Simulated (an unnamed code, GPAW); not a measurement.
# STM contrast on CaS (001), 5 units

Aim: Tersoff-Hamann images of CaS (001), 5 units at several biases.

Program: GPAW 26.7.0 and the unnamed code. Level of theory: unnamed-code plane waves; layer without images along its normal, relaxation of atoms and in-plane cell, in the first sound run; inputs show where later runs differ. Results are calculated unless marked as measured.

**1. Set-up**

The cell holds 10 atoms: 5 Ca and 5 S. Cell: a = 4.023 Å, b = 4.023 Å, c = 25.380 Å, α = 90.0°, β = 90.0°, γ = 90.0°. It derives from CaS (rocksalt CaS). Vacuum lies along c.

**2. Relaxing the atoms**

The atoms are relaxed first, since the surface dipole, and with it the work function, follows the positions of the outer layers.

input.yaml reads:

```yaml
crystal:
  lattice:
    - [4.02343758, 0.0, 0.0]
    - [0.0, 4.02343758, 0.0]
    - [0.0, 0.0, 25.38]
  atoms:
    - { symbol: Ca, position: [0.5, 0.5, 0.2758077226] }
    - { symbol: S, position: [0.0, 0.0, 0.2758077226] }
    - { symbol: Ca, position: [0.0, 0.0, 0.3879038613] }
    - { symbol: S, position: [0.5, 0.5, 0.3879038613] }
    - { symbol: Ca, position: [0.5, 0.5, 0.5] }
    - { symbol: S, position: [0.0, 0.0, 0.5] }
    - { symbol: Ca, position: [0.0, 0.0, 0.6120961387] }
    - { symbol: S, position: [0.5, 0.5, 0.6120961387] }
    - { symbol: Ca, position: [0.5, 0.5, 0.7241922774] }
    - { symbol: S, position: [0.0, 0.0, 0.7241922774] }
  periodic: [true, true, false]
kpoints:
  mp_grid: { grid: [7, 7, 1] }
hamiltonian:
  xc: pbe
scf:
  occupations: { method: fermi_dirac, width: 0.05 }
relax:
  f_tol: 0.01
  max_steps: 90
  cell: {}
```

Launch:

```console
> dft run input.yaml --threads 4 --pin off --max-ram 8192MiB --backend cpu --events-out ev --progress --plain --runs-dir out
```

Numbers of over 12 decimals in the logs are rounded to 6 here.

Log:

```text
Warning: crystal.periodic: the lattice vector that does not repeat stood 0.000° off the slab's normal, 25.380 Å along it as the deck builds it. The run solves the slab on a vector along the normal, 46.560 Å long, with every atom where it was (on the deck's vector they left 14.00 Å outside them, and the widest stretch free of ions among them is 2.85 Å). A fractional position that the run reports is one of the run's ce [...]
crystal.periodic: the lattice vector that does not repeat stood 0.000° off the slab's normal, 25.380 Å along it as the deck builds it. The run solves the slab on a vector along the normal, 46.560 Å long, with every atom where it was (on the deck's vector they left 14.00 Å outside them, and the widest stretch free of ions among them is 2.85 Å). A fractional position that the run reports is one of the run's cell, which [...]
Engine: dft, x86_64-unknown-linux-gnu
Pseudopotentials: kind: paw
Pseudopotential: Ca, paw, valence charge 10, recommended cutoff 420 eV (normal), Ca.paw
Pseudopotential: S, paw, valence charge 6, recommended cutoff 420 eV (normal), S.paw
Functional definition: PBE
  parameter kappa = 0.804
  parameter beta = 0.066725
  exchange = pbe_x(kappa = kappa, mu = beta*pi^2/3)
  correlation = pbe_c(beta = beta)
Crystal: 10 atoms, lattice volume = 753.716 Å³
Basis set: ecut = 420 eV, 14795 PW (Γ), exchange–correlation on 54×54×640 points (8 copies of the dense FFT grid, shifted against one another)
Bands: 50, of which v1, the nominal top of the filled ones, is band 40 counted from 1 (39 counted from 0)
Symmetry: 16 space group operations
Space group: P4/mmm (ITA 123), of the structure as read, at distance tolerance 9.1e-5 Å
k-points: 10 of 49
Non-local potential: Ca, projectors of the file, l = 0: 3, l = 1: 2, l = 2: 2
Non-local potential: S, projectors of the file, l = 0: 2, l = 1: 2, l = 2: 2
PAW form: soft (Blöchl's): semilocal exchange-correlation on the pseudo side does not see the compensation charge
PAW one-centre angular grid: Ca, 110 points (default); XC on 64 Gauss nodes
PAW one-centre angular grid: S, 110 points (default); XC on 64 Gauss nodes
Initial density: superposition of atomic densities (neutral atoms: chi_scale 0, normalization atom), corrected by the library's trained network
Initial wavefunctions: pseudopotential atomic-orbital guess
Functional: x = pbe(κ = 0.804, μ = 0.219515), c = pbe(β = 0.066725)
SCF iter   1: F=—  HF=-13615.413459 eV  |F-HF|=—  |Δ(HF+E_count)|=         —  Δρ=4.98e-4  dr2=8.34e-3  ethr=1.77e-3  ⟨swp⟩=26.4  Hψ=4793  notcnv=0  defer=3
preconditioner: auto → Resta (q_TF=auto, 1.877 Å⁻¹)  ε∞=2.1  [insulator: Δε(μ)=2.450 eV  Ē_g=8.157 eV  σ=0.050 eV  W_gap=1.00  n_scr=86 (ndim 8)  ℏωp=8.6 eV  f_vac=0.668  D(μ)=0.00/eV (n_scr^D=0)  ε∞_Penn≈2.1  vacuum switching on, ρ_ref=4.8e-3 e/Å³]
SCF iter   2: F=—  HF=-13615.418260 eV  |F-HF|=—  |Δ(HF+E_count)|=   4.80e-3  Δρ=2.32e-4  dr2=1.18e-3  ethr=1.04e-5  ⟨swp⟩=3.9  Hψ=1335  notcnv=0  defer=41
SCF iter   3: F=—  HF=-13615.418315 eV  |F-HF|=—  |Δ(HF+E_count)|=   5.58e-5  Δρ=1.19e-4  dr2=1.95e-4  ethr=1.47e-6  ⟨swp⟩=3.0  Hψ=785  notcnv=0  defer=41
SCF iter   4: F=—  HF=-13615.418564 eV  |F-HF|=—  |Δ(HF+E_count)|=   2.48e-4  Δρ=4.28e-5  dr2=2.60e-5  ethr=2.44e-7  ⟨swp⟩=3.1  Hψ=967  notcnv=0  defer=41
SCF iter   5: F=—  HF=-13615.419037 eV  |F-HF|=—  |Δ(HF+E_count)|=   4.73e-4  Δρ=1.44e-5  dr2=1.66e-6  ethr=3.25e-8  ⟨swp⟩=2.9  Hψ=850  notcnv=0  defer=42
SCF iter   6: F=—  HF=-13615.419038 eV  |F-HF|=—  |Δ(HF+E_count)|=   9.15e-7  Δρ=4.60e-6  dr2=1.61e-7  ethr=2.07e-9  ⟨swp⟩=2.8  Hψ=974  notcnv=0  defer=42
SCF iter   7: F=-13615.419038 eV  HF=-13615.419038 eV  |F-HF|=3.15e-8  |Δ(HF+E_count)|=   3.17e-8  Δρ=1.25e-6  dr2=1.04e-8  ethr=1.25e-10  ⟨swp⟩=6.1  Hψ=1986  notcnv=0
SCF 1 converged in 7 iterations: F = -13615.419038 eV  dr2 = 1.04e-8
  greatest PAW one-centre occupation: 0.995 electrons in one spin orbital (limit 2), on the Ca atom at site 6 (counted from 0), in its partial waves of l = 0
relax step   1: F+E_penalty+E_count = -13615.41903806 eV  Δ(F+E_penalty+E_count) = +0.000e0 eV  max|allowed force component| = 3.812e-1 eV/Å  Δτ_max = 0.0000 Å  P = -1.432 N/m  Ω = 753.716 Å³  fix = [c, alpha, beta]  reactions: c +0.000 N/m  (7 SCF iters, dr2 threshold 1.00e-7 eV, accepted)
Crystal: 10 atoms, lattice volume = 742.291 Å³
Basis set: ecut = 420 eV, 14523 PW (Γ), exchange–correlation on 54×54×640 points (8 copies of the dense FFT grid, shifted against one another)
Initial density: handed on by an earlier stage of this run
Initial wavefunctions: those handed on with the density
iter 1 solved again at ethr=4.02e-4 eV; its pass at ethr=3.10e-3 eV (dr2=3.22e-1 eV) is discarded
SCF iter   1: F=—  HF=-13615.370601 eV  |F-HF|=—  |Δ(HF+E_count)|=         —  Δρ=2.90e-3  dr2=3.18e-1  ethr=4.02e-4  ⟨swp⟩=3.1  Hψ=3580  notcnv=0
preconditioner: auto → Resta (q_TF=auto, 1.882 Å⁻¹)  ε∞=2.1  [insulator: Δε(μ)=2.455 eV  Ē_g=8.267 eV  σ=0.050 eV  W_gap=1.00  n_scr=86 (ndim 8)  ℏωp=8.6 eV  f_vac=0.671  D(μ)=0.00/eV (n_scr^D=0)  ε∞_Penn≈2.1  vacuum switching on, ρ_ref=5.0e-3 e/Å³]
SCF iter   2: F=—  HF=-13615.320101 eV  |F-HF|=—  |Δ(HF+E_count)|=   5.05e-2  Δρ=1.64e-3  dr2=3.43e-2  ethr=3.97e-4  ⟨swp⟩=5.5  Hψ=1282  notcnv=0  defer=32
SCF iter   3: F=—  HF=-13615.319433 eV  |F-HF|=—  |Δ(HF+E_count)|=   6.68e-4  Δρ=8.04e-4  dr2=7.31e-3  ethr=4.28e-5  ⟨swp⟩=3.9  Hψ=1020  notcnv=0  defer=46
SCF iter   4: F=—  HF=-13615.320523 eV  |F-HF|=—  |Δ(HF+E_count)|=   1.09e-3  Δρ=3.17e-4  dr2=1.61e-3  ethr=9.14e-6  ⟨swp⟩=2.4  Hψ=716  notcnv=0  defer=46
SCF iter   5: F=—  HF=-13615.320350 eV  |F-HF|=—  |Δ(HF+E_count)|=   1.74e-4  Δρ=8.23e-5  dr2=7.25e-5  ethr=2.01e-6  ⟨swp⟩=3.2  Hψ=793  notcnv=0  defer=46
SCF iter   6: F=—  HF=-13615.320819 eV  |F-HF|=—  |Δ(HF+E_count)|=   4.69e-4  Δρ=1.83e-5  dr2=4.21e-6  ethr=9.06e-8  ⟨swp⟩=3.1  Hψ=968  notcnv=0  defer=47
SCF iter   7: F=-13615.320820 eV  HF=-13615.320820 eV  |F-HF|=1.22e-7  |Δ(HF+E_count)|=   1.23e-6  Δρ=5.23e-6  dr2=3.56e-7  ethr=1.25e-9  ⟨swp⟩=6.6  Hψ=2145  notcnv=0
SCF 2 converged in 7 iterations: F = -13615.320820 eV  dr2 = 3.56e-7
  greatest PAW one-centre occupation: 0.995 electrons in one spin orbital (limit 2), on the Ca atom at site 4 (counted from 0), in its partial waves of l = 0
relax step   2: F+E_penalty+E_count = -13615.32082005 eV  Δ(F+E_penalty+E_count) = +9.822e-2 eV  max|allowed force component| = 7.444e-1 eV/Å  Δτ_max = 0.1607 Å  P = +0.363 N/m  Ω = 742.291 Å³  energy of the carried Pulay correction = +1.162e-4 eV  fix = [c, alpha, beta]  (7 SCF iters, dr2 threshold 1.00e-6 eV, rejected (line search))
Crystal: 10 atoms, lattice volume = 745.593 Å³
Basis set: ecut = 420 eV, 14603 PW (Γ), exchange–correlation on 54×54×640 points (8 copies of the dense FFT grid, shifted against one another)
iter 1 solved again at ethr=1.46e-4 eV; its pass at ethr=3.10e-3 eV (dr2=1.17e-1 eV) is discarded
SCF iter   1: F=—  HF=-13615.488655 eV  |F-HF|=—  |Δ(HF+E_count)|=         —  Δρ=1.93e-3  dr2=1.11e-1  ethr=1.46e-4  ⟨swp⟩=4.0  Hψ=3254  notcnv=0
preconditioner: auto → Resta (q_TF=auto, 1.881 Å⁻¹)  ε∞=2.1  [insulator: Δε(μ)=2.296 eV  Ē_g=8.287 eV  σ=0.050 eV  W_gap=1.00  n_scr=86 (ndim 8)  ℏωp=8.6 eV  f_vac=0.662  D(μ)=0.00/eV (n_scr^D=0)  ε∞_Penn≈2.1  vacuum switching on, ρ_ref=5.0e-3 e/Å³]
SCF iter   2: F=—  HF=-13615.468179 eV  |F-HF|=—  |Δ(HF+E_count)|=   2.05e-2  Δρ=1.11e-3  dr2=1.35e-2  ethr=1.39e-4  ⟨swp⟩=5.6  Hψ=1062  notcnv=0  defer=10
SCF iter   3: F=—  HF=-13615.466431 eV  |F-HF|=—  |Δ(HF+E_count)|=   1.75e-3  Δρ=5.28e-4  dr2=3.09e-3  ethr=1.69e-5  ⟨swp⟩=3.7  Hψ=1059  notcnv=0  defer=20
SCF iter   4: F=—  HF=-13615.466527 eV  |F-HF|=—  |Δ(HF+E_count)|=   9.57e-5  Δρ=1.19e-4  dr2=2.08e-4  ethr=3.86e-6  ⟨swp⟩=2.7  Hψ=790  notcnv=0  defer=20
SCF iter   5: F=—  HF=-13615.466555 eV  |F-HF|=—  |Δ(HF+E_count)|=   2.77e-5  Δρ=4.21e-5  dr2=2.74e-5  ethr=2.60e-7  ⟨swp⟩=3.1  Hψ=928  notcnv=0  defer=20
SCF iter   6: F=—  HF=-13615.466645 eV  |F-HF|=—  |Δ(HF+E_count)|=   8.99e-5  Δρ=1.22e-5  dr2=1.23e-6  ethr=3.42e-8  ⟨swp⟩=2.8  Hψ=846  notcnv=0  defer=20
SCF iter   7: F=—  HF=-13615.467009 eV  |F-HF|=—  |Δ(HF+E_count)|=   3.65e-4  Δρ=3.26e-6  dr2=1.15e-7  ethr=1.54e-9  ⟨swp⟩=2.9  Hψ=961  notcnv=0  defer=22
SCF iter   8: F=—  HF=-13615.467009 eV  |F-HF|=—  |Δ(HF+E_count)|=   3.01e-8  Δρ=1.06e-6  dr2=8.79e-9  ethr=1.43e-10  ⟨swp⟩=3.0  Hψ=810  notcnv=0  defer=22
SCF iter   9: F=—  HF=-13615.467009 eV  |F-HF|=—  |Δ(HF+E_count)|=   5.43e-9  Δρ=2.18e-7  dr2=3.33e-10  ethr=1.10e-11  ⟨swp⟩=2.8  Hψ=922  notcnv=0  defer=22
SCF iter  10: F=—  HF=-13615.467009 eV  |F-HF|=—  |Δ(HF+E_count)|=  6.24e-10  Δρ=5.97e-8  dr2=2.99e-11  ethr=1.00e-12  ⟨swp⟩=3.0  Hψ=985  notcnv=0  defer=22
SCF iter  11: F=-13615.467009 eV  HF=-13615.467009 eV  |F-HF|=1.64e-11  |Δ(HF+E_count)|=  1.49e-10  Δρ=1.19e-8  dr2=1.15e-12  ethr=1.00e-12  ⟨swp⟩=8.1  Hψ=2700  notcnv=0
SCF 3 converged in 11 iterations: F = -13615.467009 eV  dr2 = 1.15e-12
relax step   3: F+E_penalty+E_count = -13615.46700922 eV  Δ(F+E_penalty+E_count) = -4.797e-2 eV  max|allowed force component| = 1.694e-2 eV/Å  Δτ_max = 0.0686 Å  P = -0.204 N/m  Ω = 745.593 Å³  energy of the carried Pulay correction = +8.239e-5 eV  fix = [c, alpha, beta]  reactions: c +0.000 N/m  (11 SCF iters, accepted)
[...]
relax step   4: F+E_penalty+E_count = -13615.46727745 eV  Δ(F+E_penalty+E_count) = -2.682e-4 eV  max|allowed force component| = 4.063e-3 eV/Å  Δτ_max = 0.0041 Å  P = -0.023 N/m  Ω = 744.419 Å³  energy of the carried Pulay correction = +9.438e-5 eV  fix = [c, alpha, beta]  reactions: c +0.000 N/m  (6 SCF iters, dr2 threshold 2.29e-8 eV, accepted)
Initial wavefunctions: pseudopotential atomic-orbital guess (no wavefunctions were taken with the density)
iter 1 solved again at ethr=2.73e-8 eV; its pass at ethr=3.10e-3 eV (dr2=2.18e-5 eV) is discarded
SCF iter   1: F=—  HF=-13615.466745 eV  |F-HF|=—  |Δ(HF+E_count)|=         —  Δρ=5.71e-6  dr2=3.85e-8  ethr=2.73e-8  ⟨swp⟩=8.4  Hψ=7377  notcnv=0
preconditioner: auto → Resta (q_TF=auto, 1.881 Å⁻¹)  ε∞=2.1  [insulator: Δε(μ)=2.422 eV  Ē_g=8.250 eV  σ=0.050 eV  W_gap=1.00  n_scr=86 (ndim 8)  ℏωp=8.6 eV  f_vac=0.667  D(μ)=0.00/eV (n_scr^D=0)  ε∞_Penn≈2.1  vacuum switching on, ρ_ref=4.9e-3 e/Å³]
SCF iter   2: F=—  HF=-13615.467188 eV  |F-HF|=—  |Δ(HF+E_count)|=   4.43e-4  Δρ=2.81e-6  dr2=8.38e-9  ethr=4.81e-11  ⟨swp⟩=4.2  Hψ=1404  notcnv=0
SCF iter   3: F=—  HF=-13615.467188 eV  |F-HF|=—  |Δ(HF+E_count)|=   7.93e-9  Δρ=5.29e-7  dr2=1.63e-9  ethr=1.05e-11  ⟨swp⟩=2.0  Hψ=900  notcnv=0
SCF iter   4: F=—  HF=-13615.467188 eV  |F-HF|=—  |Δ(HF+E_count)|=  2.55e-10  Δρ=1.55e-7  dr2=1.66e-10  ethr=2.04e-12  ⟨swp⟩=3.0  Hψ=833  notcnv=0
SCF iter   5: F=—  HF=-13615.467188 eV  |F-HF|=—  |Δ(HF+E_count)|=  5.46e-12  Δρ=5.80e-8  dr2=2.48e-11  ethr=1.00e-12  ⟨swp⟩=2.2  Hψ=720  notcnv=0
SCF iter   6: F=-13615.467188 eV  HF=-13615.467188 eV  |F-HF|=2.91e-11  |Δ(HF+E_count)|=  1.46e-11  Δρ=1.68e-8  dr2=4.31e-12  ethr=1.00e-12  ⟨swp⟩=8.4  Hψ=2790  notcnv=0
SCF 5 converged in 6 iterations: F = -13615.467188 eV  dr2 = 4.31e-12
relax step   5: F+E_penalty+E_count = -13615.46718791 eV  Δ(F+E_penalty+E_count) = +8.954e-5 eV  max|allowed force component| = 4.073e-3 eV/Å  Δτ_max = 0.0000 Å  P = -0.024 N/m  Ω = 744.419 Å³  fix = [c, alpha, beta]  reactions: c +0.000 N/m  stress off target by 2.37e-2 N/m on what of the cell is left free  SCF on the basis re-selected at this cell (its energy is not comparable with the rows above)  (6 SCF iters)
basis re-selected at this cell: Δ(F+E_penalty+E_count) = +8.954e-5 eV, ΔP = -0.000 N/m vs the last step (what re-selecting the basis moved, of the pressure what is left beyond the Pulay correction that the steps carried, after the strain that the cell walked since its last selection, with what the two solves' SCF thresholds leave and, on support functions, any second-order correction that the steps lacked; it is no m [...]
SCF converged after 6 iterations
Free energy (F): -13615.467188 eV
Harris-Foulkes:  -13615.467188 eV  (|F-HF|=2.91e-11)
Internal energy: -13615.467188 eV  (E = F + TS)
E sigma→0 (E₀):  -13615.467188 eV
Fermi energy:    -3.633965 eV
--- Per-component energies (eV) ---
  E_band       = -1538.749565
  E_kinetic    = 1930.988847
  E_local      = -256044.021257  (includes V_loc(G=0)·N_el)
  E_nonlocal   = 458.380329
  E_hartree    = 126882.976967
  E_xc         = -1179.175397
  E_vxc        = -1302.792731  (∫ρ·V_xc dr)
  E_paw        = -7293.291078  (= ΣΔE_a)
  E_vpaw       = -347.258555  (= ΣTr[D̂ρ^β])
  E_aug_tail   = -0.000022  (compensation charges beyond the density's cutoff)
  E_ewald      = 121628.674423
  E_smearing   = -0.000000  (= −TS)
  E_closure    = 0.000000  (closes the sum)
  Σ components = -13615.467188   (vs F -13615.467188, Δ=0.00e0)
--- Forces (eV/Å), atoms counted from 1 ---
  atom   1  Ca     0.00000000     0.00000000    -0.00407340
  atom   2  S      0.00000000     0.00000000     0.00051412
  atom   3  Ca    -0.00000000     0.00000000    -0.00113600
  atom   4  S      0.00000000     0.00000000     0.00190399
  atom   5  Ca     0.00000000     0.00000000     0.00000000
  atom   6  S      0.00000000    -0.00000000     0.00000000
  atom   7  Ca    -0.00000000     0.00000000     0.00113600
  atom   8  S      0.00000000     0.00000000    -0.00190399
  atom   9  Ca    -0.00000000     0.00000000     0.00407340
  atom  10  S      0.00000000     0.00000000    -0.00051412
  max |Σ_I F_I| component: 9.76e-19 eV/Å
--- 2D stress c σ (N/m, compression-positive) ---
       -0.023739       0.000000       0.000000
        0.000000      -0.023739       0.000000
        0.000000       0.000000       0.000000
  P = ½ c Tr σ = -0.0237 N/m
--- Relaxed structure (4 steps of the walk, 3 accepted, 1 SCFs on fresh bases) ---
  F+E_penalty+E_count = -13615.46718791 eV   max|allowed force component| = 4.073e-3 eV/Å   (the final SCF, on the basis selected at the relaxed cell)
  cell:  # Å, volume = 744.4186 Å³
    - [3.998546, 0, 0.0]
    - [0, 3.998546, 0.0]
    - [0.0, 0.0, 46.560000001648]
  atoms:
    - { symbol: Ca, position: [0.500000, 0.500000, 0.151128] }
    - { symbol: S, position: [0, 0, 0.148820] }
    - { symbol: Ca, position: [0, 0, 0.210640] }
    - { symbol: S, position: [0.500000, 0.500000, 0.211185] }
    - { symbol: Ca, position: [0.500000, 0.500000, 0.272552] }
    - { symbol: S, position: [0, 0, 0.272552] }
    - { symbol: Ca, position: [0, 0, 0.334464] }
    - { symbol: S, position: [0.500000, 0.500000, 0.333918] }
    - { symbol: Ca, position: [0.500000, 0.500000, 0.393975] }
    - { symbol: S, position: [0, 0, 0.396283] }
```

The job ended after 33 s (4 threads of Intel Xeon Platinum 8375C at 2.90GHz (Ice Lake), shared host; peak memory 1.4 GiB).

The steps of the relaxation:

| step | energy less that of the first step (eV) | largest force component (eV/Å) | volume (Å³) |
| --- | --- | --- | --- |
| 1 | 0.0000 | 0.3812 | 753.72 |
| 2 | 0.0982 | 0.7444 | 742.29 |
| 3 | -0.0480 | 0.0169 | 745.59 |
| 4 | -0.0482 | 0.0041 | 744.42 |
| 5* | -0.0482 | 0.0041 | 744.42 |

Relaxation steps marked * repeat the geometry before them on a plane-wave basis chosen anew for their cell, so energy and pressure can jump there. Relaxation step 2 was tried and not accepted.

Forces are held to the 16 operations that the run works with; a distortion that breaks them can't arise in this run.

| cell as run | before | after | change |
| --- | --- | --- | --- |
| a (Å) | 4.023 | 3.999 | -0.6 % |
| b (Å) | 4.023 | 3.999 | -0.6 % |

The atoms that moved most (Å, along periodic axes as changes of fractional coordinates times the final cell, across vacuum about the mean position):

```csv
atom,dx,dy,dz,length
S10,0.000,0.000,0.071,0.071
S2,0.000,0.000,-0.071,0.071
Ca3,0.000,0.000,-0.038,0.038
Ca7,0.000,0.000,0.038,0.038
Ca1,0.000,0.000,0.037,0.037
Ca9,0.000,0.000,-0.037,0.037
S4,0.000,0.000,-0.012,0.012
S8,0.000,0.000,0.012,0.012
```

Final coordinates:

```cif
data_structure
_symmetry_space_group_name_H-M 'P 1'
_symmetry_Int_Tables_number 1
_cell_length_a 3.9985
_cell_length_b 3.9985
_cell_length_c 46.5600
_cell_angle_alpha 90.000
_cell_angle_beta 90.000
_cell_angle_gamma 90.000
_cell_volume 744.42
loop_
_atom_site_label
_atom_site_type_symbol
_atom_site_fract_x
_atom_site_fract_y
_atom_site_fract_z
_atom_site_occupancy
Ca1 Ca 0.50000 0.50000 0.15113 1
S2 S 0.00000 0.00000 0.14882 1
Ca3 Ca 0.00000 0.00000 0.21064 1
S4 S 0.50000 0.50000 0.21119 1
Ca5 Ca 0.50000 0.50000 0.27255 1
S6 S 0.00000 0.00000 0.27255 1
Ca7 Ca 0.00000 0.00000 0.33446 1
S8 S 0.50000 0.50000 0.33392 1
Ca9 Ca 0.50000 0.50000 0.39398 1
S10 S 0.00000 0.00000 0.39628 1
```

Numbers from this step:

```
free energy         : -13615.4672 eV
gap by band count   : 2.422 eV
symmetry operations : 16
```

The relaxation lowered the energy of the cell by 0.0481 eV.

(Continued in part 2 of 3.)

[Logs are printed without paths, hosts, clocks, repeated set-up lines and the standing remarks that a program may print on its own settings, such as how far it seeks lower states.]

[Hosts, paths, dates, database ids (printed as entryN), source tags and the programs' standing remarks are cut or masked in the printed files.]
